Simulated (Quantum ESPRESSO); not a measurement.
## E(q) of CoO from supercells

Aim: the energy of flat spin spirals of CoO that close within a few cells.

Program: Quantum ESPRESSO 7.5. Level of theory: LDA with U = 2.8 eV on Co d (ortho-atomic projectors); plane waves with GBRV 1.5 LDA potentials, no spin-orbit coupling, flat spiral in a supercell. Results are calculated unless marked as measured.

**1. Set-up**

Symmetry: Fm-3m, No. 225, cubic system. The conventional cell has a = 4.263 Å, b = 4.263 Å, c = 4.263 Å, α = 90.00°, β = 90.00°, γ = 90.00°. Nearest to Co lie 6 O at 2.13 Å. Nearest to O lie 6 Co at 2.13 Å. Farther neighbours and most contacts between anions are not listed.

As a file:

```cif
data_structure
_symmetry_space_group_name_H-M 'Fm-3m'
_symmetry_Int_Tables_number 225
_cell_length_a 4.2630
_cell_length_b 4.2630
_cell_length_c 4.2630
_cell_angle_alpha 90.000
_cell_angle_beta 90.000
_cell_angle_gamma 90.000
_cell_volume 77.47
loop_
_atom_site_label
_atom_site_type_symbol
_atom_site_symmetry_multiplicity
_atom_site_Wyckoff_symbol
_atom_site_fract_x
_atom_site_fract_y
_atom_site_fract_z
_atom_site_occupancy
Co1 Co 4 a 0.00000 0.00000 0.00000 1
O1 O 4 b 0.50000 0.00000 0.00000 1
```

The cell comes from the Crystallography Open Database.

**2. Parallel moments, one cell**

Contents of pw.in:

```
&CONTROL
  calculation = 'scf'
  prefix = 'pwscf'
  outdir = './tmp'
  pseudo_dir = './pseudo'
  disk_io = 'nowf'
/
&SYSTEM
  ibrav = 0
  nat = 2
  ntyp = 2
  ecutwfc = 34
  ecutrho = 238
  nbnd = 36
  occupations = 'smearing'
  smearing = 'fd'
  degauss = 0.00734986
  noncolin = .true.
  starting_magnetization(1) = 0.1765
  angle1(1) = 90
  angle2(1) = 0
  starting_magnetization(2) = 0
/
&ELECTRONS
  conv_thr = 2d-08
  electron_maxstep = 150
  mixing_beta = 0.3
/
ATOMIC_SPECIES
Co     58.9332 co_lda_v1.2.uspp.F.UPF
O      15.9990 o_lda_v1.2.uspp.F.UPF
CELL_PARAMETERS bohr
   0.0000000000    4.0279512346    4.0279512346
   4.0279512346    0.0000000000    4.0279512346
   4.0279512346    4.0279512346    0.0000000000
ATOMIC_POSITIONS crystal
Co      0.0000000000    0.0000000000    0.0000000000
O       0.5000000000    0.5000000000    0.5000000000
K_POINTS automatic
12 6 6 0 0 0
HUBBARD {ortho-atomic}
U Co-3d 2.8000
```

Started as:

```sh
OMP_NUM_THREADS=1 mpirun -n 4 pw.x -nk 4 -in pw.in > pw.out
```

The program printed:

```text
Program PWSCF v.7.5 starts

     Message from routine setup:
     using ibrav=0 with symmetry is DISCOURAGED, use correct ibrav instead

     K-points division:     npool     =       4
     Subspace diagonalization in iterative solution of the eigenvalue problem:

     G-vector sticks info
     --------------------
     sticks:   dense  smooth     PW     G-vecs:    dense   smooth      PW
     Sum         517     301    109                 7991     3479     725

     Using Slab Decomposition

     bravais-lattice index     =            0
     lattice parameter (alat)  =       5.6964  a.u.
     unit-cell volume          =     130.7021 (a.u.)^3
     number of atoms/cell      =            2
     number of atomic types    =            2
     number of electrons       =        23.00
     number of Kohn-Sham states=           36
     kinetic-energy cutoff     =      34.0000  Ry
     charge density cutoff     =     238.0000  Ry
     scf convergence threshold =      2.0E-08
     mixing beta               =       0.3000
     number of iterations used =            8  plain     mixing
     Exchange-correlation= SLA  PZ   NOGX NOGC
                           (   1   1   0   0   0   0   0)
     Noncollinear calculation without spin-orbit

     Hubbard projectors: ortho-atomic
     Hubbard parameters of DFT+U (Dudarev formulation) in eV:
     U(Co-3d) =  2.8000

     Internal variables: lda_plus_u =T, lda_plus_u_kind = 0

     Internal variables: orbital_resolved =F, hub_pot_fix =F, apply_U = F

     celldm(1)=   5.696383  celldm(2)=   0.000000  celldm(3)=   0.000000
     celldm(4)=   0.000000  celldm(5)=   0.000000  celldm(6)=   0.000000

     crystal axes: (cart. coord. in units of alat)
               a(1) = (   0.000000   0.707107   0.707107 )
               a(2) = (   0.707107   0.000000   0.707107 )
               a(3) = (   0.707107   0.707107   0.000000 )

     reciprocal axes: (cart. coord. in units 2 pi/alat)
               b(1) = ( -0.707107  0.707107  0.707107 )
               b(2) = (  0.707107 -0.707107  0.707107 )
               b(3) = (  0.707107  0.707107 -0.707107 )

     PseudoPot. # 1 for Co read from file:
     co_lda_v1.2.uspp.F.UPF
     Pseudo is Ultrasoft + core correction, Zval = 17.0
     Generated by new atomic code, or converted to UPF format
     Using radial grid of  863 points,  6 beta functions with:
                l(1) =   0
                l(2) =   0
                l(3) =   1
                l(4) =   1
                l(5) =   2
                l(6) =   2
     Q(r) pseudized with  8 coefficients,  rinner =    1.200   1.200   1.200
                                                       1.200   1.200

     PseudoPot. # 2 for O  read from file:
     o_lda_v1.2.uspp.F.UPF
     Pseudo is Ultrasoft + core correction, Zval =  6.0
     Generated by new atomic code, or converted to UPF format
     Using radial grid of  737 points,  5 beta functions with:
                l(1) =   0
                l(2) =   0
                l(3) =   1
                l(4) =   1
                l(5) =   2
     Q(r) pseudized with  8 coefficients,  rinner =    0.900   0.900   0.900
                                                       0.900   0.900

     atomic species   valence    mass     pseudopotential
     Co               17.00    58.93320     Co( 1.00)
     O                 6.00    15.99900     O ( 1.00)

     16 Sym. Ops., with inversion, found

   Cartesian axes

     site n.     atom                  positions (alat units)
         1        Co     tau(   1) = (   0.0000000   0.0000000   0.0000000  )
         2        O      tau(   2) = (   0.7071068   0.7071068   0.7071068  )

     number of k points=    93  Fermi-Dirac smearing, width (Ry)=  0.0073
                       cart. coord. in units 2pi/alat
        k(    1) = (   0.0000000   0.0000000   0.0000000), wk =   0.0023148
        k(    2) = (   0.1178511   0.1178511  -0.1178511), wk =   0.0185185
        k(    3) = (   0.2357023   0.2357023  -0.2357023), wk =   0.0185185
        k(    4) = (  -0.3535534  -0.3535534   0.3535534), wk =   0.0092593
        k(    5) = (   0.2357023   0.0000000  -0.0000000), wk =   0.0046296
        [... 88 further k-points ...]

     Dense  grid:     7991 G-vectors     FFT dimensions: (  27,  27,  27)

     Smooth grid:     3479 G-vectors     FFT dimensions: (  24,  24,  24)

     Check: negative core charge=   -0.000022
     Generating pointlists ...
     new r_m :   0.2917 (alat units)  1.6615 (a.u.) for type    1
     new r_m :   0.2917 (alat units)  1.6615 (a.u.) for type    2

     Initial potential from superposition of free atoms

     starting charge      22.0000, renormalised to      23.0000

     STARTING HUBBARD OCCUPATIONS:

     ================= HUBBARD OCCUPATIONS ================
     ------------------------ ATOM    1 ------------------------
     Tr[ns(  1)] (up, down, total) =   3.50000  3.50000  7.00000
     [... lines left out ...]
     Atomic magnetic moment mx, my, mz =     3.000000    0.000000    0.000000

     Number of occupied Hubbard levels =    7.0000

 ==============================================================================
     atom number    1 relative position :    0.0000   0.0000   0.0000
     charge :    15.177875  (integrated on a sphere of radius 0.292)
     magnetization :          2.661330    0.000000    0.000000
     magnetization/charge:    0.175343    0.000000    0.000000
     polar coord.: r, theta, phi [deg] :     2.661330   90.000000    0.000000

 ==============================================================================

 ==============================================================================
     atom number    2 relative position :    0.7071   0.7071   0.7071
     charge :     5.499409  (integrated on a sphere of radius 0.292)
     magnetization :          0.038741    0.000000    0.000000
     magnetization/charge:    0.007045    0.000000    0.000000
     polar coord.: r, theta, phi [deg] :     0.038741   90.000000    0.000000

 ==============================================================================

     Atomic wfc used for Hubbard projectors are orthogonalized

     Starting wfcs are   34 randomized atomic wfcs +    2 random wfcs

     Self-consistent Calculation

     iteration #  1     ecut=    34.00 Ry     beta= 0.30
     Davidson diagonalization with overlap
     ethr =  1.00E-02,  avg # of iterations =  4.1

     ================= HUBBARD OCCUPATIONS ================
     ------------------------ ATOM    1 ------------------------
     Tr[ns(  1)] (up, down, total) =   2.78312  2.78312  5.56623
     [... lines left out ...]
     Atomic magnetic moment mx, my, mz =     3.619968   -0.000000   -0.000000

     Number of occupied Hubbard levels =    5.5662

     total energy              =    -328.60817660 Ry
     estimated scf accuracy    <       6.13327288 Ry

     total magnetization       =     3.55     0.00     0.00 Bohr mag/cell
     absolute magnetization    =     3.64 Bohr mag/cell

     iteration #  2     ecut=    34.00 Ry     beta= 0.30
     Davidson diagonalization with overlap
     ethr =  1.00E-02,  avg # of iterations =  2.1

     total energy              =    -329.51881206 Ry
     estimated scf accuracy    <       5.90050172 Ry

     total magnetization       =     0.76     0.00     0.00 Bohr mag/cell
     absolute magnetization    =     0.81 Bohr mag/cell

     iteration #  3     ecut=    34.00 Ry     beta= 0.30
     Davidson diagonalization with overlap
     ethr =  1.00E-02,  avg # of iterations =  2.0

     total energy              =    -330.41615707 Ry
     estimated scf accuracy    <       0.22288138 Ry

     total magnetization       =     3.01     0.00    -0.00 Bohr mag/cell
     absolute magnetization    =     3.03 Bohr mag/cell

     [... further iterations left out ...]

     iteration # 12     ecut=    34.00 Ry     beta= 0.30
     Davidson diagonalization with overlap
     ethr =  8.40E-09,  avg # of iterations =  2.0

     total energy              =    -330.43789703 Ry
     estimated scf accuracy    <       0.00000154 Ry

     total magnetization       =     2.95    -0.00     0.00 Bohr mag/cell
     absolute magnetization    =     2.97 Bohr mag/cell

     iteration # 13     ecut=    34.00 Ry     beta= 0.30
     Davidson diagonalization with overlap
     ethr =  6.70E-09,  avg # of iterations =  1.0

     total energy              =    -330.43789716 Ry
     estimated scf accuracy    <       0.00000066 Ry

     total magnetization       =     2.95     0.00    -0.00 Bohr mag/cell
     absolute magnetization    =     2.97 Bohr mag/cell

     iteration # 14     ecut=    34.00 Ry     beta= 0.30
     Davidson diagonalization with overlap
     ethr =  2.87E-09,  avg # of iterations =  2.0

     total energy              =    -330.43789737 Ry
     estimated scf accuracy    <       0.00000006 Ry

     total magnetization       =     2.95     0.00     0.00 Bohr mag/cell
     absolute magnetization    =     2.97 Bohr mag/cell

     iteration # 15     ecut=    34.00 Ry     beta= 0.30
     Davidson diagonalization with overlap
     ethr =  2.63E-10,  avg # of iterations =  1.7

 ==============================================================================
     atom number    1 relative position :    0.0000   0.0000   0.0000
     charge :    14.605739  (integrated on a sphere of radius 0.292)
     magnetization :          2.550915   -0.000000    0.000000
     magnetization/charge:    0.174652   -0.000000    0.000000
     polar coord.: r, theta, phi [deg] :     2.550915   90.000000   -0.000000

 ==============================================================================

 ==============================================================================
     atom number    2 relative position :    0.7071   0.7071   0.7071
     charge :     5.742698  (integrated on a sphere of radius 0.292)
     magnetization :          0.291255   -0.000000    0.000000
     magnetization/charge:    0.050718   -0.000000    0.000000
     polar coord.: r, theta, phi [deg] :     0.291255   90.000000   -0.000000

 ==============================================================================

     End of self-consistent calculation

     ================= HUBBARD OCCUPATIONS ================
     ------------------------ ATOM    1 ------------------------
     Tr[ns(  1)] (up, down, total) =   3.66019  3.66019  7.32038
     [... lines left out ...]
     Atomic magnetic moment mx, my, mz =     2.608144   -0.000000   -0.000000

     Number of occupied Hubbard levels =    7.3204
     [... lines left out ...]
     the Fermi energy is    12.9403 ev

!    total energy              =    -330.43789738 Ry
     estimated scf accuracy    <          6.3E-10 Ry
     smearing contrib. (-TS)   =      -0.00812969 Ry
     internal energy E=F+TS    =    -330.42976769 Ry

     The total energy is F=E-TS. E is the sum of the following terms:
     one-electron contribution =    -183.02630727 Ry
     hartree contribution      =     104.47241846 Ry
     xc contribution           =     -39.40988548 Ry
     ewald contribution        =    -212.56286178 Ry
     Hubbard energy            =       0.09686837 Ry

     total magnetization       =     2.95     0.00     0.00 Bohr mag/cell
     absolute magnetization    =     2.97 Bohr mag/cell

     convergence has been achieved in  15 iterations

=------------------------------------------------------------------------------=
   JOB DONE.
=------------------------------------------------------------------------------=
```

Run time: 18 s. Hardware: 4 MPI ranks of Arm Neoverse V2, shared host; peak memory 0.3 GiB.

Spin moment in the atom's sphere by atom:

```tsv
atom	x (μB)	y (μB)	z (μB)	size
Co1	2.55	0.00	0.00	2.55
O2	0.29	0.00	0.00	0.29
```

Read from the output:

* smearing term TS: 0.1106 eV
* magnetization: 2.951, 0, 0 μB
* absolute magnetization: 2.969 μB
* final state: ferromagnetic

**3. One turn in 2 cells along the input cell's a**

Neighbouring cells are turned by 180° in the xy plane; the cell holds 4 atoms.

Contents of pw.in:

```
&CONTROL
  calculation = 'scf'
  prefix = 'pwscf'
  outdir = './tmp'
  pseudo_dir = './pseudo'
  disk_io = 'nowf'
/
&SYSTEM
  ibrav = 0
  nat = 4
  ntyp = 4
  ecutwfc = 34
  ecutrho = 238
  nbnd = 64
  occupations = 'smearing'
  smearing = 'fd'
  degauss = 0.00734986
  noncolin = .true.
  starting_magnetization(1) = 0.1765
  angle1(1) = 90
  angle2(1) = 0
  starting_magnetization(2) = 0.1765
  angle1(2) = 90
  angle2(2) = 180
  starting_magnetization(3) = 0
  starting_magnetization(4) = 0
/
&ELECTRONS
  conv_thr = 4d-08
  electron_maxstep = 150
  mixing_beta = 0.3
/
ATOMIC_SPECIES
Co1    58.9332 co_lda_v1.2.uspp.F.UPF
Co2    58.9332 co_lda_v1.2.uspp.F.UPF
O1     15.9990 o_lda_v1.2.uspp.F.UPF
O2     15.9990 o_lda_v1.2.uspp.F.UPF
CELL_PARAMETERS bohr
   0.0000000000    8.0559024693    8.0559024693
   4.0279512346    0.0000000000    4.0279512346
   4.0279512346    4.0279512346    0.0000000000
ATOMIC_POSITIONS crystal
Co1     0.0000000000    0.0000000000    0.0000000000
Co2     0.5000000000    0.0000000000    0.0000000000
O1      0.2500000000    0.5000000000    0.5000000000
O2      0.7500000000    0.5000000000    0.5000000000
K_POINTS automatic
6 6 6 0 0 0
HUBBARD {ortho-atomic}
U Co1-3d 2.8000
U Co2-3d 2.8000
```

The program printed:

```text
     [... lines left out ...]
Program PWSCF v.7.5 starts
     [... lines left out ...]
     number of atoms/cell      =            4
     [... lines left out ...]
     number of electrons       =        46.00
     number of Kohn-Sham states=           64
     kinetic-energy cutoff     =      34.0000  Ry
     charge density cutoff     =     238.0000  Ry
     scf convergence threshold =      4.0E-08
     [... lines left out ...]
     Noncollinear calculation without spin-orbit
     [... lines left out ...]
      2 Sym. Ops. (no inversion) found
     [... lines left out ...]
     number of k points=   114  Fermi-Dirac smearing, width (Ry)=  0.0073
     [... lines left out ...]
     iteration # 28     ecut=    34.00 Ry     beta= 0.30
     [... lines left out ...]
     atom number    1 relative position :    0.0000   0.0000   0.0000
     [... lines left out ...]
     magnetization :          2.484787    0.000024    0.000024
     [... lines left out ...]
     atom number    2 relative position :    0.0000   0.3536   0.3536
     [... lines left out ...]
     magnetization :         -2.484843    0.000030    0.000030
     [... lines left out ...]
     atom number    3 relative position :    0.3536   0.3536   0.3536
     [... lines left out ...]
     magnetization :         -0.000010    0.000003    0.000003
     [... lines left out ...]
     atom number    4 relative position :    0.3536   0.7071   0.7071
     [... lines left out ...]
     magnetization :         -0.000010    0.000003    0.000003
     [... lines left out ...]
     Tr[ns(  1)] (up, down, total) =   3.67232  3.67229  7.34461
     [... lines left out ...]
     Tr[ns(  2)] (up, down, total) =   3.67229  3.67226  7.34455
     [... lines left out ...]
     the Fermi energy is    12.9186 ev
!    total energy              =    -660.88532300 Ry
     estimated scf accuracy    <       0.00000003 Ry
     smearing contrib. (-TS)   =      -0.01559460 Ry
     [... lines left out ...]
     total magnetization       =    -0.00     0.00     0.00 Bohr mag/cell
     absolute magnetization    =     5.29 Bohr mag/cell
     convergence has been achieved in  28 iterations
```

Elapsed: 2.5 min, on 4 MPI ranks; peak memory 0.59 GiB; 9.8 min of CPU time.

Spin moment in the atom's sphere by atom:

```tsv
atom	x (μB)	y (μB)	z (μB)	size
Co1	2.48	0.00	0.00	2.48
Co2	-2.48	0.00	0.00	2.48
O3	0.00	0.00	0.00	0.00
O4	0.00	0.00	0.00	0.00
```

This step gave:

```yaml
smearing_term_ts: 0.2122 eV
magnetization: 0, 0, 0 μB
absolute_magnetization: 5.294 μB
final_state: antiferromagnetic
```

[end of part 1 of 2]

[Logs and program files are shortened in this print: banners, set-up blocks, solver, clock and traceback lines can be left out without a mark of their own.]

[Logs are printed without paths, hosts, clocks, repeated set-up lines and the standing remarks that a program may print on its own settings, such as how far it seeks lower states.]

[Hosts, paths, dates, database ids (printed as entryN), source tags and the programs' standing remarks are cut or masked in the printed files.]

[Where a cell is said to come from a database of computed structures, the database is the Materials Project.]
